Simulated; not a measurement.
# F_N in AlN (F-43m), charge 0, part 2 of 2

How does the lattice of AlN (F-43m) respond to F_N at charge 0, and which states lie at the filling edge? The model is a cell of 54 host atoms with 1 N taken out and 1 F put in.

Plane-wave PAW DFT, r2SCAN, HSE06 and PBE0; relaxation and single points of a defect supercell.

So far: The starting structure; Geometry, r2SCAN.

## 3. Relaxing the atoms, HSE06

Level of this step: plane-wave PAW DFT, HSE06; relaxation of all atoms of a supercell; PAW set soft_1.

A change of functional changes the forces, most of all where a carrier localises, so the structure is relaxed again under HSE06.

The input, q0.hrelax/input.yaml:

```yaml
crystal:
  checkpoint: "../q0.relax.run"
  host: checkpoint
basis:
  ecutwfc: 420
  xc_grid: 2
hamiltonian:
  xc: hse06
  pseudopotentials: { kind: paw, paw: { folder: soft_1 } }
kpoints:
  mp_grid: { grid: [1, 1, 1], shift: [0.25, 0.25, 0.25] }
scf:
  occupations: { method: fixed }
  max_iter: 80
output:
  forces: true
  charged_corrections:
    epsilon: 4.64
    static_epsilon: 8.51
    defect_position: [0.416667, 0.416667, 0.416667]
relax:
  f_tol: 0.03
  max_steps: 40
  escape_saddle: false
checkpoint:
  write: "../q0.hrelax.run"
  compress: false
  write_wavefunctions: true
  write_every: 100000
```

Launch:

```console
> dft run input.yaml --threads 8 --pin off --max-ram 18841MiB --backend cpu --events-out ev --progress --plain --runs-dir out
```

Numbers of over 12 decimals in the logs are rounded to 6 here.

The log of the run:

```text
[...]
Warning: kpoints.mp_grid.shift: disabling space-group detection — at a shift other than 0 and half a step a hybrid functional's run that is held to the crystal's symmetry can end above its lowest state, and by default nothing tells of it, so the full k-mesh [...]
crystal.checkpoint: the structure is that of <dir>, a `relax` run, at its step 16: its result, under r2scan at a charge of 0 e; 54 atoms read, 0 with a starting moment; this deck's functional is hse06; no density is read with it (checkpoint.read); [...]
exact exchange: scf.exx.singularity resolves to wigner_seitz, which cuts the screened interaction at the faces of the exchange supercell's Wigner-Seitz cell, so that each pair interacts once, at the shortest of its separations (the periodic images that this [...]
[...]
davidson cushion auto → on  (no smearing: the cushion is to keep the highest requested band from converging to the state above it; pin scf.eigensolver.cushion to override)
Crystal: 54 atoms, lattice volume = 563.102 Å³
Basis set: ecut = 420 eV, 10969 PW (Γ), exchange–correlation on 128×128×128 points (8 copies of the dense FFT grid, shifted against one another)
Bands: 163, of which v1, the nominal top of the filled ones, is band 109 counted from 1 (108 counted from 0)
Symmetry: 1 space group operations
k-points: 1
[...]
SCF iter   1: F=—  HF=-25423.572334 eV  |F-HF|=—  |Δ(HF+E_count)|=         —  Δρ=1.69e-1  dr2=2.12e2  ethr=1.00e-1  ⟨swp⟩=5.0  Hψ=648  notcnv=0
[...]
SCF iter  13: F=-25370.944630 eV  HF=-25370.944630 eV  |F-HF|=1.25e-8  |Δ(HF+E_count)|=   3.30e-9  Δρ=1.89e-6  dr2=2.33e-8  ethr=5.66e-11  ⟨swp⟩=5.0  Hψ=474  notcnv=0
SCF 1 converged in 13 iterations: F = -25370.944630 eV  dr2 = 2.33e-8
[...]
Exchange kernel: α = 0.2500, screened, ω = 0.2079 Å⁻¹, Wigner–Seitz truncation, v(0) = 812.2802 eV·Å³, q-mesh 1×1×1, nearest image of the exchange supercell L = 9.27 Å, pair-density grid 40×40×40, without the augmentation charges, whose exchange is taken in [...]
Frozen-core exchange: fock
[...]
SCF iter   7: F=-25383.442899 eV  HF=-25383.442901 eV  |F-HF|=2.14e-6  |Δ(HF+E_count)|=   1.02e-5  Δρ=2.70e-5  dr2=5.76e-6  ethr=1.94e-8  ⟨swp⟩=3.0  Hψ=367  notcnv=0
SCF 2 stopped early in 7 iterations: F = -25383.442899 eV  dr2 = 5.76e-6
  Residual-converged pass: ⟨swp⟩=3.0  Hψ=414  notcnv=0  max |occ|·‖R‖ = 5.4e-6 eV (tolerance 6.7e-6 eV)  dr2=5.79e-6  dr2_onsite=2.50e-7  max |Δocc| = 0.0e0
hybrid outer 1: dexx = +7.914e-2 eV, tail = 3.94e-5 eV
SCF iter   1: F=—  HF=-25383.442624 eV  |F-HF|=—  |Δ(HF+E_count)|=         —  Δρ=2.74e-5  dr2=3.27e-6  ethr=9.03e-8  ⟨swp⟩=5.0  Hψ=406  notcnv=0
[...]
SCF iter   3: F=-25383.442624 eV  HF=-25383.442624 eV  |F-HF|=6.55e-9  |Δ(HF+E_count)|=   2.36e-8  Δρ=3.82e-6  dr2=5.93e-8  ethr=5.22e-11  ⟨swp⟩=4.0  Hψ=481  notcnv=0
SCF 3 converged in 3 iterations: F = -25383.442624 eV  dr2 = 5.93e-8
[...]
hybrid outer 2: dexx = +2.834e-7 eV, tail = 1.24e-7 eV, Δε = 3.12e-3 eV (about 2.11e-4 eV left of the loop's levels), ΔF = 9.15e-4 eV/Å (tail 4.49e-4)
relax step   1: F+E_penalty+E_count = -25383.44262380 eV  Δ(F+E_penalty+E_count) = +0.000e0 eV  max|allowed force component| = 2.499e-2 eV/Å  Δτ_max = 0.0000 Å  (23 SCF iters, accepted)
hybrid SCF converged: 2 outer / 10 inner (+13 warm-up), last move |dexx| = 2.83e-7 eV, tail = 1.24e-7 eV
Stability not checked: this state was not tested for a lower state beside it, because the functional holds exact exchange (a hybrid, or Hartree-Fock), whose exchange loop this test does not read (fock_operator; see scf.lower_state_search)
Free energy (F): -25383.442624 eV
[...]
Internal energy: -25383.442624 eV  (E = F + TS)
E sigma→0 (E₀):  -25383.442624 eV
Fermi energy:    8.533551 eV
[...]
--- Forces (eV/Å), atoms counted from 1 ---
  atom   1  Al    -0.00349564     0.00216091    -0.00453762
  atom   2  N     -0.00100569     0.00254672    -0.00153578
  [... 9 atoms left out ...]
  atom  12  N     -0.00095657     0.00882836     0.00476523
  [... 9 atoms left out ...]
  atom  22  N     -0.00338264    -0.00107134    -0.00438649
  [... 1 atom left out ...]
  atom  24  N      0.00931519     0.00252682     0.01164267
  [... 2 atoms left out ...]
  atom  27  Al    -0.00872072     0.00338966     0.00102507
  atom  28  F      0.02114010     0.01516109     0.00752322
  atom  29  Al     0.00950250    -0.01745170    -0.01725772
  [... 3 atoms left out ...]
  atom  33  Al     0.00576739    -0.02197594     0.01743145
  atom  34  N     -0.00635989     0.00083495    -0.00594376
  [... 9 atoms left out ...]
  atom  44  N      0.00184103     0.01165360     0.00027654
  atom  45  Al    -0.01912956    -0.02499585     0.00850064
  [... 9 atoms left out ...]
  max |Σ_I F_I| component: 2.22e-4 eV/Å
--- Band table (eV) ---
[...]
guard bands above this table: 15 of the run's 163 bands. The solve was not asked for them (output.publish_guard_bands: true or output.eigenvalues: true publishes all)
--- Relaxed structure (1 steps of the walk, 1 accepted, 0 SCFs on fresh bases) ---
  F+E_penalty+E_count = -25383.44262380 eV   max|allowed force component| = 2.499e-2 eV/Å
  atoms:
    - { symbol: Al, position: [0.002255, -0.002955, 0.002196] }
    - { symbol: N, position: [0.084158, 0.083525, 0.084137] }
    [... 9 atoms left out ...]
    - { symbol: N, position: [0.093460, 0.413861, 0.745630] }
    [... 9 atoms left out ...]
    - { symbol: N, position: [0.417584, 0.082891, 0.417506] }
    [... 1 atom left out ...]
    - { symbol: N, position: [0.420810, 0.077927, 0.752636] }
    [... 2 atoms left out ...]
    - { symbol: Al, position: [0.319855, 0.324383, 0.319805] }
    - { symbol: F, position: [0.332191, 0.498405, 0.331303] }
    - { symbol: Al, position: [0.352486, 0.327325, 0.661790] }
    [... 3 atoms left out ...]
    - { symbol: Al, position: [0.324019, 0.694064, 0.324010] }
    - { symbol: N, position: [0.418120, 0.750405, 0.418061] }
    [... 9 atoms left out ...]
    - { symbol: N, position: [0.745577, 0.413883, 0.093490] }
    - { symbol: Al, position: [0.661903, 0.327271, 0.352511] }
    [... 9 atoms left out ...]
```

The job ended after 35 s (8 threads of Arm Neoverse V2, shared host; peak memory 1.3 GiB; 4.2 min of CPU time).

No atom moved by 0.005 Å in the relaxation.

The largest force component ends at 0.0250 eV/Å, within the tolerance of 0.03 eV/Å.

## 4. Levels and charges at this geometry

Exact exchange opens the gap and lessens the self-interaction that spreads bound carriers; this run is a single point that starts from the saved hybrid relaxation. This run also reports how far each state near the gap is spread.

The sampling is now a 2×2×2 shifted mesh.

The input, q0.hyb/input.yaml:

```yaml
crystal:
  checkpoint: "../q0.hrelax.run"
  host: checkpoint
basis:
  ecutwfc: 420
  xc_grid: 2
hamiltonian:
  xc: hse06
  pseudopotentials: { kind: paw, paw: { folder: soft_1 } }
kpoints:
  mp_grid: { grid: [2, 2, 2], shift: [0.5, 0.5, 0.5] }
scf:
  occupations: { method: fixed }
  max_iter: 80
output:
  forces: true
  charged_corrections:
    epsilon: 4.64
    static_epsilon: 8.51
    defect_position: [0.416667, 0.416667, 0.416667]
  eigenvalues: true
  eigenstates: { localisation: true }
  populations: true
checkpoint:
  read: "../q0.hrelax.run"
  write: "../q0.hyb.run"
  compress: false
  write_wavefunctions: false
  write_every: 100000
```

The log of the run:

```text
[...]
Crystal: 54 atoms, lattice volume = 563.102 Å³
Basis set: ecut = 420 eV, 10969 PW (Γ), exchange–correlation on 128×128×128 points (8 copies of the dense FFT grid, shifted against one another)
Bands: 163, of which v1, the nominal top of the filled ones, is band 109 counted from 1 (108 counted from 0)
Symmetry: 1 space group operations
[...]
k-points: 4 of 8 (time reversal used)
[...]
Stability of the state it starts from, as read at its close in the unpolarized treatment: not read, because the functional holds exact exchange (a hybrid, or Hartree-Fock), whose exchange loop this test does not read (fock_operator)
[...]
SCF iter   5: F=-25373.009458 eV  HF=-25373.009467 eV  |F-HF|=9.18e-6  |Δ(HF+E_count)|=   1.09e-3  Δρ=1.05e-4  dr2=5.19e-5  ethr=2.25e-8  ⟨swp⟩=5.5  Hψ=3773  notcnv=0
SCF 1 stopped early in 5 iterations: F = -25373.009458 eV  dr2 = 5.19e-5
[...]
Frozen-core exchange: fock
[...]
atom  27  Al     0.00018056     0.02719653     0.00986837
  atom  28  F      0.07920400     0.11430966     0.06530384
  atom  29  Al    -0.13241011     0.04701893     0.10661641
  [... 3 atoms left out ...]
  atom  33  Al     0.04415387    -0.06930807     0.05590779
  atom  34  N     -0.10474535    -0.01426310    -0.10434801
  [... 9 atoms left out ...]
  atom  44  N     -0.04554582    -0.00559193    -0.01118197
  atom  45  Al     0.10488882     0.03930187    -0.13349951
  [... 9 atoms left out ...]
  max |Σ_I F_I| component: 1.53e-4 eV/Å
--- Band table (eV) ---
[...]
[... further k-points left out ...]
--- Löwdin populations: 54 sites ---
  site symbol       q [e]
     0     Al      1.9060
     1      N      6.0293
  [... 9 atoms left out ...]
    11      N      6.0013
  [... 9 atoms left out ...]
    21      N      6.0242
  [... 1 atom left out ...]
    23      N      6.0340
  [... 2 atoms left out ...]
    26     Al      1.8345
    27      F      7.4723
    28     Al      2.2425
  [... 3 atoms left out ...]
    32     Al      1.8551
    33      N      6.0243
  [... 9 atoms left out ...]
    43      N      6.0013
    44     Al      2.2413
  [... 9 atoms left out ...]
  spilling = 0.007907 (of n_electrons = 218.000000)
[key lines of the parts left out:]
Free energy (F): -25385.274465 eV
Fermi energy:    8.789003 eV
```

Run time: 2.9 min. Hardware: 8 threads; peak memory 7.6 GiB.

Under HSE06 at a 2×2×2 shifted mesh the largest force component on this structure is 0.13 eV/Å, so it isn't at rest in these settings.

From eigenstates.tsv, first k-point; energies on the run's zero. The participation number counts the atoms that a state is spread over, of 54; bands count from 0.

```csv
spin,band,energy (eV),occupation,participation,largest share on,share
both,103,5.655,2.00,28.9,N24,0.05
both,104,5.695,2.00,31.8,N26,0.05
both,105,5.720,2.00,31.8,N54,0.07
both,106,5.913,2.00,30.7,N52,0.05
both,107,5.946,2.00,28.9,N54,0.06
both,108,8.567,2.00,7.5,Al29,0.23
both,109,11.563,0.00,43.4,Al27,0.06
both,110,11.810,0.00,45.8,Al33,0.04
both,111,11.878,0.00,50.0,Al21,0.03
both,112,11.992,0.00,44.0,Al27,0.06
both,113,12.319,0.00,41.5,Al33,0.06
```

Under HSE06 at the first k-point of a 2×2×2 shifted mesh, the highest filled state is spread over 7 of 54 atoms, and the lowest empty one, 3.00 eV above it, is spread over 43 of 54 atoms.

Löwdin populations of the atoms near the centre, and their excess over far atoms of the same element, which can also hold differences between inequivalent host sites (the log counts sites from 0):

```csv
atom,distance from the centre (Å),electrons,excess
F28,1.11,7.472,-
Al29,1.86,2.242,0.334
Al45,1.86,2.241,0.333
Al33,2.10,1.855,-0.053
Al27,2.16,1.834,-0.074
N44,3.02,6.001,-0.029
N12,3.02,6.001,-0.029
N22,3.09,6.024,-0.006
```

## 5. Single point, PBE0

Exact exchange opens the gap and lessens the self-interaction that spreads bound carriers; this run is a single point that starts from the saved hybrid relaxation.

q0.hyb2/input.yaml, as its differences from q0.hyb/input.yaml of step 4:

```diff
@@ -7,3 +7,3 @@
 hamiltonian:
-  xc: hse06
+  xc: pbe0
   pseudopotentials: { kind: paw, paw: { folder: soft_1 } }
@@ -21,7 +21,5 @@
   eigenvalues: true
-  eigenstates: { localisation: true }
-  populations: true
 checkpoint:
   read: "../q0.hrelax.run"
-  write: "../q0.hyb.run"
+  write: "../q0.hyb2.run"
   compress: false
```

The log of the run:

```text
[...]
Warning: checkpoint.read: hamiltonian.xc differs: saved hse06, current pbe0; the SCF iterates under this deck's functional from the saved state
Warning: checkpoint.read: where the exact-exchange loop starts from the saved orbitals it accepts no state on its first cycle, because this run solves another Hamiltonian than the state is shown to have been converged in: a small first step does not show that [...]
[...]
Crystal: 54 atoms, lattice volume = 563.102 Å³
Basis set: ecut = 420 eV, 10969 PW (Γ), exchange–correlation on 128×128×128 points (8 copies of the dense FFT grid, shifted against one another)
Bands: 163, of which v1, the nominal top of the filled ones, is band 109 counted from 1 (108 counted from 0)
Symmetry: 1 space group operations
[...]
k-points: 4 of 8 (time reversal used)
[...]
Internal energy: -25391.654835 eV  (E = F + TS)
E sigma→0 (E₀):  -25391.654835 eV
Fermi energy:    8.421003 eV
[...]
--- Forces (eV/Å), atoms counted from 1 ---
  atom   1  Al     0.03419100     0.04474194     0.03320158
  atom   2  N     -0.02607573    -0.03246266    -0.02650026
  [... 9 atoms left out ...]
  atom  12  N     -0.00995906    -0.00996863    -0.04516019
  [... 9 atoms left out ...]
  atom  22  N     -0.04940643    -0.01999195    -0.05025277
  [... 1 atom left out ...]
  atom  24  N      0.02825767    -0.04405088    -0.13656963
  [... 2 atoms left out ...]
  atom  27  Al     0.00371380     0.03079726     0.01340905
  atom  28  F      0.07807085     0.10038498     0.06427364
  atom  29  Al    -0.14243065     0.04683603     0.11761705
  [... 3 atoms left out ...]
  atom  33  Al     0.04086482    -0.06468904     0.05261998
  atom  34  N     -0.10380920    -0.01952414    -0.10341125
  [... 9 atoms left out ...]
  atom  44  N     -0.04822725    -0.00748415    -0.00845355
  atom  45  Al     0.11589387     0.03905864    -0.14353436
  [... 9 atoms left out ...]
  max |Σ_I F_I| component: 1.43e-4 eV/Å
--- Band table (eV) ---
[...]
[... further k-points left out ...]
[key lines of the parts left out:]
Free energy (F): -25391.654835 eV
```

Run time: 3.1 min. Hardware: 8 threads; peak memory 7.6 GiB.

Under PBE0 at a 2×2×2 shifted mesh the largest force component on this structure is 0.14 eV/Å, so it isn't at rest in these settings. Filled and empty levels lie 2.88 eV apart.

## 6. Results

```yaml
charge: 0
total_moment: none, the run has no spin polarisation
energy_gained_in_the_first_finished_relaxation_of_this_state_as_set_up: 3.47 eV, from the randomly displaced start
largest_displacement_from_the_ideal_sites_r2scan: 1.11 Å
neighbours_of_f28_r2scan: Al 1.73, Al 1.74, N 2.49, N 2.50, N 2.52, N 2.52 Å
move_of_f28_off_its_site: 1.11 Å
highest_filled_state_at_the_first_k_point: spread over 7 of 54 atoms
lowest_empty_state_at_the_first_k_point: 3.00 eV above it, spread over 43 of 54 atoms
```

What this shows: At charge 0 the cell relaxes by 3.47 eV from its start (a figure that depends in part on that start) in its first finished relaxation; after the last one (r2SCAN) atoms stand up to 1.11 Å from the ideal sites; at the first k-point the highest filled state is spread over 7 of 54 atoms and the lowest empty one lies 3.00 eV above it. The energy fell by 3.474 eV from the randomly displaced start; against the sites as typed, F28 ends farthest off, by 1.11 Å. F28 ends 1.11 Å from where it was put, so the defect's name tells the start alone. The forces under HSE06 were under the tolerance (0.03 eV/Å) from the start, so no atom moved. Under HSE06 at a 2×2×2 shifted mesh the largest force component on this structure is 0.13 eV/Å, so it isn't at rest in these settings. What this leaves open: the structures are those of HSE06; force components of up to 0.14 eV/Å remain in a run at the final settings.

[Logs are printed without paths, hosts, clocks, repeated set-up lines and the standing remarks that a program may print on its own settings, such as how far it seeks lower states.]

[Hosts, paths, dates, database ids (printed as entryN), source tags and the programs' standing remarks are cut or masked in the printed files.]

[A defect's name tells the site on which it was built; relaxed atoms can leave that site.]

[For some hosts the program warned that the k-mesh of the response run may be too coarse for force constants and the static dielectric constant; such warnings are not shown here.]
